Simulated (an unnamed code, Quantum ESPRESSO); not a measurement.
# Mode couplings of AlAu in the L11 ordering in a second program, part 4 of 6

Each step names its level of theory.

So far, highest frequency, solved or plainly interpolated (cm⁻¹): step 4 (second program, linear response: Methfessel–Paxton smearing …) 304. The relaxed cell has a = 3.162, c = 12.045 Å (conventional setting).

The structure was built from a prototype and need not be the compound's stable phase.

## 6. Phonons and couplings with ph.x: Methfessel–Paxton smearing of 0.2 eV

Level of this step: DFT PBE, scalar-relativistic, plane waves, GBRV ultrasoft pseudopotentials (Quantum ESPRESSO).

ph.x gives each mode's frequency and linewidth; λ of a mode follows from Gaussian double-delta sums over the k mesh, here at four widths.

The input, ph.in:

```
phonons and couplings
&inputph
   prefix = 'x'
   outdir = './tmp'
   tr2_ph = 1.0d-15
   fildyn = 'x.dyn'
   fildvscf = 'dvscf'
   ldisp = .true.
   nq1 = 2
   nq2 = 2
   nq3 = 2
   electron_phonon = 'simple'
   el_ph_ngauss = 0
   el_ph_sigma = 0.00734986
   el_ph_nsigma = 4
   alpha_mix(1) = 0.5
   amass(1) = 26.9815
   amass(2) = 196.9666
/
```

Launch:

```bash
> OMP_NUM_THREADS=1 mpirun -n 4 ph.x -nk 4 -in ph.in > ph.x.log
```

Output:

```text
[banner, memory and clock lines left out]
Program PHONON v.7.5

     ./tmp/x.save/

     IMPORTANT: XC functional enforced from input :
     Exchange-correlation= PBE
                           (   1   4   3   4   0   0   0)
     Any further DFT definition will be discarded
     Please, verify this is what you really want

     G-vector sticks info

     Check: negative core charge=   -0.000002
     Reading collected, re-writing distributed wavefunctions in ./tmp/

     Dynamical matrices for ( 2, 2, 2)  uniform grid of q-points
     (   4 q-points):
       N         xq(1)         xq(2)         xq(3)
       1   0.000000000   0.000000000   0.000000000
       2   0.223035041   0.223035041  -0.763191089
       3   0.446070081  -0.540156048  -0.540156048
       4  -0.317121007  -0.317121007  -0.317121007

     Number and degeneracy of irreps per q-point
       N         xq(1)         xq(2)         xq(3)   N irreps
       1   0.000000000   0.000000000   0.000000000       4
        1   1   2   2
       2   0.223035041   0.223035041  -0.763191089       6
     No degeneracy
       3   0.446070081  -0.540156048  -0.540156048       6
     No degeneracy
       4  -0.317121007  -0.317121007  -0.317121007       4
        1   2   1   2

     Saving dvscf to file. Distribute only q points, not irreducible representations.

     Calculation of q =    0.0000000   0.0000000   0.0000000

     phonons and couplings

     bravais-lattice index     =            0
     lattice parameter (alat)  =       8.3350  a.u.
     unit-cell volume          =     234.6637 (a.u.)^3
     number of atoms/cell      =            2
     number of atomic types    =            2
     kinetic-energy cut-off    =      30.0000  Ry
     charge density cut-off    =     240.0000  Ry
     convergence threshold     =      1.0E-15
     beta                      =       0.5000
     number of iterations used =            4
     Exchange-correlation= PBE
                           (   1   4   3   4   0   0   0)

     celldm(1)=    8.33498  celldm(2)=    0.00000  celldm(3)=    0.00000
     celldm(4)=    0.00000  celldm(5)=    0.00000  celldm(6)=    0.00000

     crystal axes: (cart. coord. in units of alat)
               a(1) = (  0.8636  0.3566  0.3566 )
               a(2) = (  0.3566  0.8636  0.3566 )
               a(3) = (  0.3566  0.3566  0.8636 )

     reciprocal axes: (cart. coord. in units 2 pi/alat)
               b(1) = (  1.5264 -0.4461 -0.4461 )
               b(2) = ( -0.4461  1.5264 -0.4461 )
               b(3) = ( -0.4461 -0.4461  1.5264 )

     Atoms inside the unit cell:

     Cartesian axes

     site n.  atom      mass           positions (alat units)
        1  Al     26.9815   tau(    1) = (    0.00000    0.00000    0.00000  )
        2  Au    196.9666   tau(    2) = (    0.78834    0.78834    0.78834  )

     Computing dynamical matrix for
                    q = (   0.0000000   0.0000000   0.0000000 )

     13 Sym.Ops. (with q -> -q+G )

     G cutoff =  422.3386  (  14743 G-vectors)     FFT grid: ( 45, 45, 45)
     G cutoff =  211.1693  (   5217 G-vectors)  smooth grid: ( 30, 30, 30)

     number of k points=    65  Methfessel-Paxton smearing, width (Ry)=  0.0147

     PseudoPot. # 1 for Al read from file:
     ./pseudo/Al.upf
     Pseudo is Ultrasoft + core correction, Zval =  3.0
     Using radial grid of  893 points,  3 beta functions with:
                l(1) =   0
                l(2) =   1
                l(3) =   2
     Q(r) pseudized with  8 coefficients,  rinner =    0.900   0.900   0.900
                                                       0.900   0.900

     PseudoPot. # 2 for Au read from file:
     ./pseudo/Au.upf
     Pseudo is Ultrasoft + core correction, Zval = 11.0
     Using radial grid of  985 points,  7 beta functions with:
                l(1) =   0
                l(2) =   0
                l(3) =   1
                l(4) =   1
                l(5) =   2
                l(6) =   2
                l(7) =   3
     Q(r) pseudized with  6 coefficients,  rinner =    1.900   1.900   1.900
                                                       1.900   1.900   1.900
                                                       1.900

     Mode symmetry, D_3d (-3m)  point group:

     Atomic displacements:
     There are    4 irreducible representations

     Representation     1      1 modes -  To be done

     Representation     2      1 modes -  To be done

     Representation     3      2 modes -  To be done

     Representation     4      2 modes -  To be done

     Alpha used in Ewald sum =   2.4000

     Representation #   1 mode #   1

     Self-consistent Calculation

     Pert. #  1: Fermi energy shift (Ry) =     0.0000E+00     0.0000E+00

      thresh= 1.000E-02 alpha_mix =  0.500 |ddv_scf|^2 =  7.042E-07

     Pert. #  1: Fermi energy shift (Ry) =     0.0000E+00     0.0000E+00

      thresh= 8.391E-05 alpha_mix =  0.500 |ddv_scf|^2 =  1.365E-07

     Pert. #  1: Fermi energy shift (Ry) =     0.0000E+00     0.0000E+00

      thresh= 3.694E-05 alpha_mix =  0.500 |ddv_scf|^2 =  9.858E-09

     Pert. #  1: Fermi energy shift (Ry) =     0.0000E+00     0.0000E+00

      thresh= 9.929E-06 alpha_mix =  0.500 |ddv_scf|^2 =  3.365E-11

     Pert. #  1: Fermi energy shift (Ry) =     0.0000E+00     0.0000E+00

      thresh= 5.801E-07 alpha_mix =  0.500 |ddv_scf|^2 =  1.447E-12

     Pert. #  1: Fermi energy shift (Ry) =     0.0000E+00     0.0000E+00

      thresh= 1.203E-07 alpha_mix =  0.500 |ddv_scf|^2 =  4.714E-14

     Pert. #  1: Fermi energy shift (Ry) =     0.0000E+00     0.0000E+00

      thresh= 2.171E-08 alpha_mix =  0.500 |ddv_scf|^2 =  8.119E-16

     End of self-consistent calculation

     Convergence has been achieved

     Representation #   2 mode #   2

     Self-consistent Calculation

     Pert. #  1: Fermi energy shift (Ry) =    -6.8932E-26     5.0154E-37

      thresh= 1.000E-02 alpha_mix =  0.500 |ddv_scf|^2 =  3.374E-05

     Pert. #  1: Fermi energy shift (Ry) =     5.5145E-25     1.2539E-37

      thresh= 5.809E-04 alpha_mix =  0.500 |ddv_scf|^2 =  6.122E-06

     Pert. #  1: Fermi energy shift (Ry) =     0.0000E+00    -3.1347E-38

      thresh= 2.474E-04 alpha_mix =  0.500 |ddv_scf|^2 =  1.010E-08

     Pert. #  1: Fermi energy shift (Ry) =     6.8932E-26    -2.4489E-40

      thresh= 1.005E-05 alpha_mix =  0.500 |ddv_scf|^2 =  5.999E-10

     Pert. #  1: Fermi energy shift (Ry) =     0.0000E+00     1.2245E-40

      thresh= 2.449E-06 alpha_mix =  0.500 |ddv_scf|^2 =  1.893E-11

     Pert. #  1: Fermi energy shift (Ry) =     3.4466E-26    -3.0612E-41

      thresh= 4.350E-07 alpha_mix =  0.500 |ddv_scf|^2 =  1.504E-12

[...]
Pseudo is Ultrasoft + core correction, Zval = 11.0
     Using radial grid of  985 points,  7 beta functions with:
[...]
Q(r) pseudized with  6 coefficients,  rinner =    1.900   1.900   1.900
                                                       1.900   1.900   1.900
                                                       1.900

     atomic species   valence    mass     pseudopotential
     Al                3.00    26.98150     Al( 1.00)
     Au               11.00   196.96660     Au( 1.00)

     12 Sym. Ops., with inversion, found

   Cartesian axes

     site n.     atom                  positions (alat units)
         1        Al     tau(   1) = (   0.0000000   0.0000000   0.0000000  )
         2        Au     tau(   2) = (   0.7883426   0.7883426   0.7883426  )

     number of k points=   130  Methfessel-Paxton smearing, width (Ry)=  0.0147

     Number of k-points >= 100: set verbosity='high' to print them.

     Dense  grid:    14743 G-vectors     FFT dimensions: (  45,  45,  45)

     Smooth grid:     5217 G-vectors     FFT dimensions: (  30,  30,  30)

     Check: negative core charge=   -0.000002

     The potential is recalculated from file :
     ./tmp/_ph0/x.q_4/x.save/charge-density

     Starting wfcs are   13 atomic +    3 random wfcs

     Band Structure Calculation
     Davidson diagonalization with overlap

     ethr =  7.14E-11,  avg # of iterations = 18.9

     End of band structure calculation

     Number of k-points >= 100: set verbosity='high' to print the bands.

     the Fermi energy is    11.4394 ev

     Writing config to output data dir ./tmp/_ph0/x.q_4/x.save/ :
     XML data file

     phonons and couplings

     bravais-lattice index     =            0
     lattice parameter (alat)  =       8.3350  a.u.
     unit-cell volume          =     234.6637 (a.u.)^3
     number of atoms/cell      =            2
     number of atomic types    =            2
     kinetic-energy cut-off    =      30.0000  Ry
     charge density cut-off    =     240.0000  Ry
     convergence threshold     =      1.0E-15
     beta                      =       0.5000
     number of iterations used =            4
     Exchange-correlation= PBE
                           (   1   4   3   4   0   0   0)

     celldm(1)=    8.33498  celldm(2)=    0.00000  celldm(3)=    0.00000
     celldm(4)=    0.00000  celldm(5)=    0.00000  celldm(6)=    0.00000

     crystal axes: (cart. coord. in units of alat)
               a(1) = (  0.8636  0.3566  0.3566 )
               a(2) = (  0.3566  0.8636  0.3566 )
               a(3) = (  0.3566  0.3566  0.8636 )

     reciprocal axes: (cart. coord. in units 2 pi/alat)
               b(1) = (  1.5264 -0.4461 -0.4461 )
               b(2) = ( -0.4461  1.5264 -0.4461 )
               b(3) = ( -0.4461 -0.4461  1.5264 )

     Atoms inside the unit cell:

     Cartesian axes

     site n.  atom      mass           positions (alat units)
        1  Al     26.9815   tau(    1) = (    0.00000    0.00000    0.00000  )
        2  Au    196.9666   tau(    2) = (    0.78834    0.78834    0.78834  )

     Computing dynamical matrix for
                    q = (  -0.3171210  -0.3171210  -0.3171210 )

     13 Sym.Ops. (with q -> -q+G )

     G cutoff =  422.3386  (  14743 G-vectors)     FFT grid: ( 45, 45, 45)
     G cutoff =  211.1693  (   5217 G-vectors)  smooth grid: ( 30, 30, 30)

     number of k points=   130  Methfessel-Paxton smearing, width (Ry)=  0.0147

     PseudoPot. # 1 for Al read from file:
     ./pseudo/Al.upf
     Pseudo is Ultrasoft + core correction, Zval =  3.0
     Using radial grid of  893 points,  3 beta functions with:
[...]
l(3) =   2
     Q(r) pseudized with  8 coefficients,  rinner =    0.900   0.900   0.900
                                                       0.900   0.900

     PseudoPot. # 2 for Au read from file:
     ./pseudo/Au.upf
     Pseudo is Ultrasoft + core correction, Zval = 11.0
     Using radial grid of  985 points,  7 beta functions with:
                l(1) =   0
                l(2) =   0
                l(3) =   1
                l(4) =   1
                l(5) =   2
                l(6) =   2
                l(7) =   3
     Q(r) pseudized with  6 coefficients,  rinner =    1.900   1.900   1.900
                                                       1.900   1.900   1.900
                                                       1.900

     Mode symmetry, D_3d (-3m)  point group:

     Atomic displacements:
     There are    4 irreducible representations

     Representation     1      1 modes -  To be done

     Representation     2      2 modes -  To be done

     Representation     3      1 modes -  To be done

     Representation     4      2 modes -  To be done

     Alpha used in Ewald sum =   2.4000

     Representation #   1 mode #   1

     Self-consistent Calculation

[...]
End of self-consistent calculation

     Convergence has been achieved

     Representation #   2 modes #   2   3

     Self-consistent Calculation

[...]
End of self-consistent calculation

     Convergence has been achieved

     Representation #   3 mode #   4

     Self-consistent Calculation

[...]
thresh= 2.421E-08 alpha_mix =  0.500 |ddv_scf|^2 =  3.648E-15

      thresh= 6.040E-09 alpha_mix =  0.500 |ddv_scf|^2 =  5.978E-17

     End of self-consistent calculation

     Convergence has been achieved

     Representation #   4 modes #   5   6

     Self-consistent Calculation

      thresh= 1.000E-02 alpha_mix =  0.500 |ddv_scf|^2 =  2.446E-08

      thresh= 1.564E-05 alpha_mix =  0.500 |ddv_scf|^2 =  5.611E-09

      thresh= 7.491E-06 alpha_mix =  0.500 |ddv_scf|^2 =  1.173E-11

      thresh= 3.425E-07 alpha_mix =  0.500 |ddv_scf|^2 =  2.196E-13

      thresh= 4.686E-08 alpha_mix =  0.500 |ddv_scf|^2 =  1.309E-14

      thresh= 1.144E-08 alpha_mix =  0.500 |ddv_scf|^2 =  2.249E-16

     End of self-consistent calculation

     Convergence has been achieved

     Number of q in the star =    1
     List of q in the star:
          1  -0.317121007  -0.317121007  -0.317121007

     Diagonalizing the dynamical matrix

     q = (   -0.317121007  -0.317121007  -0.317121007 )

 **************************************************************************
     freq (    1) =       1.780383 [THz] =      59.387178 [cm-1]
     freq (    2) =       1.780383 [THz] =      59.387178 [cm-1]
     freq (    3) =       2.766722 [THz] =      92.287907 [cm-1]
     freq (    4) =       4.507257 [THz] =     150.345915 [cm-1]
     freq (    5) =       4.507257 [THz] =     150.345915 [cm-1]
     freq (    6) =       9.124176 [THz] =     304.349737 [cm-1]
 **************************************************************************

     Mode symmetry, D_3d (-3m)  point group:

     freq (   1-   2) =         59.4  [cm-1]   --> E_g  L_3
     freq (   3-   3) =         92.3  [cm-1]   --> A_1g L_1
     freq (   4-   5) =        150.3  [cm-1]   --> E_u  L_3'
     freq (   6-   6) =        304.3  [cm-1]   --> A_2u L_2'

     Gaussian Broadening:   0.007 Ry, ngauss=   0
     DOS =  4.535991 states/spin/Ry/Unit Cell at Ef= 11.426294 eV
     double delta at Ef =457.326951
[...]
Gaussian Broadening:   0.015 Ry, ngauss=   0
     DOS =  4.872618 states/spin/Ry/Unit Cell at Ef= 11.437244 eV
     double delta at Ef =174.495734
[...]
Gaussian Broadening:   0.022 Ry, ngauss=   0
     DOS =  4.838616 states/spin/Ry/Unit Cell at Ef= 11.433852 eV
     double delta at Ef =109.332026
[...]
lambda(    5)=  0.0167   gamma=    1.57 GHz
     lambda(    6)=  0.1334   gamma=   51.32 GHz

     Gaussian Broadening:   0.029 Ry, ngauss=   0
     DOS =  4.690316 states/spin/Ry/Unit Cell at Ef= 11.434312 eV
     double delta at Ef = 80.764557
     lambda(    1)=  0.1646   gamma=    2.34 GHz
     lambda(    2)=  0.1646   gamma=    2.34 GHz
     lambda(    3)=  0.0244   gamma=    0.84 GHz
     lambda(    4)=  0.0143   gamma=    1.30 GHz
     lambda(    5)=  0.0143   gamma=    1.30 GHz
     lambda(    6)=  0.0996   gamma=   37.13 GHz
```

Numbers from this step:

| Quantity | Value |
| --- | --- |
| highest frequency, solved or plainly interpolated | 304.3 cm⁻¹ |
| omega log against width | 10.3, 11.11, 11.57, 12.23 meV, at widths 0.1 to 0.4 eV |

As ph.x prints them, no sum rule imposed; at the zone centre the sum is no linewidth. Double-delta sums:

```csv
q1,q2,q3,star,mode,omega (meV),"lambda_q, sigma 0.1 eV","lambda_q, sigma 0.2 eV","lambda_q, sigma 0.3 eV","lambda_q, sigma 0.4 eV",half width at sigma 0.2 (meV)
0,0,0,1,1,-0.2014,0,0,0,0,0
0,0,0,1,2,-0.1794,0,0,0,0,0
0,0,0,1,3,-0.1794,0,0,0,0,0
0,0,0,1,4,17.21,0,0,1.00e-4,0.0011,0
0,0,0,1,5,17.21,0,0,1.00e-4,0.0011,0
0,0,0,1,6,28.82,0,0,3.00e-4,0.0041,0
0,0,-0.5,3,1,6.816,0.1438,0.3053,0.248,0.1971,0.01596
0,0,-0.5,3,2,8.842,0.5016,0.1819,0.1168,0.0965,0.01601
0,0,-0.5,3,3,12.22,0.1782,0.0758,0.0698,0.0602,0.01274
0,0,-0.5,3,4,19.14,0.0566,0.1591,0.143,0.1185,0.06555
0,0,-0.5,3,5,27.91,0.0216,0.052,0.08,0.1283,0.04562
0,0,-0.5,3,6,32.88,0.0105,0.0162,0.0209,0.0291,0.01969
0,-0.5,-0.5,3,1,6.156,0.5292,0.2032,0.1698,0.1482,0.008644
0,-0.5,-0.5,3,2,6.746,0.0532,0.0584,0.0412,0.0377,0.002978
0,-0.5,-0.5,3,3,7.717,0.0165,0.0256,0.0259,0.0294,0.001737
0,-0.5,-0.5,3,4,18.81,0.3978,0.148,0.1103,0.0876,0.05893
0,-0.5,-0.5,3,5,27.2,0.0944,0.1072,0.0866,0.0835,0.08925
0,-0.5,-0.5,3,6,30.72,0.009,0.0109,0.0083,0.0079,0.01158
-0.5,-0.5,-0.5,1,1,7.363,1.014,0.3164,0.1974,0.1646,0.01931
-0.5,-0.5,-0.5,1,2,7.363,1.014,0.3164,0.1974,0.1646,0.01931
-0.5,-0.5,-0.5,1,3,11.44,0.0663,0.0252,0.0239,0.0244,0.003722
-0.5,-0.5,-0.5,1,4,18.64,0.0502,0.0198,0.0167,0.0143,0.007734
-0.5,-0.5,-0.5,1,5,18.64,0.0502,0.0198,0.0167,0.0143,0.007734
-0.5,-0.5,-0.5,1,6,37.73,0.46,0.2065,0.1334,0.0996,0.3308
```

Mean over the q mesh without its centre; few wavevectors enter, so none of the widths can be taken as converged. Table of coupling constant λ, lambda by Gaussian width:

```
Gaussian width (eV)  coupling constant λ, lambda
              0.100                         1.24
              0.200                        0.705
              0.300                        0.564
              0.400                        0.508
```

λ runs from 1.24 at 0.1 eV to 0.508 at 0.4 eV.

(Part 4 of 6 ends here.)

[Logs are printed without paths, hosts, clocks, repeated set-up lines and the standing remarks that a program may print on its own settings, such as how far it seeks lower states.]

[Hosts, paths, dates, database ids (printed as entryN), source tags and the programs' standing remarks are cut or masked in the printed files.]
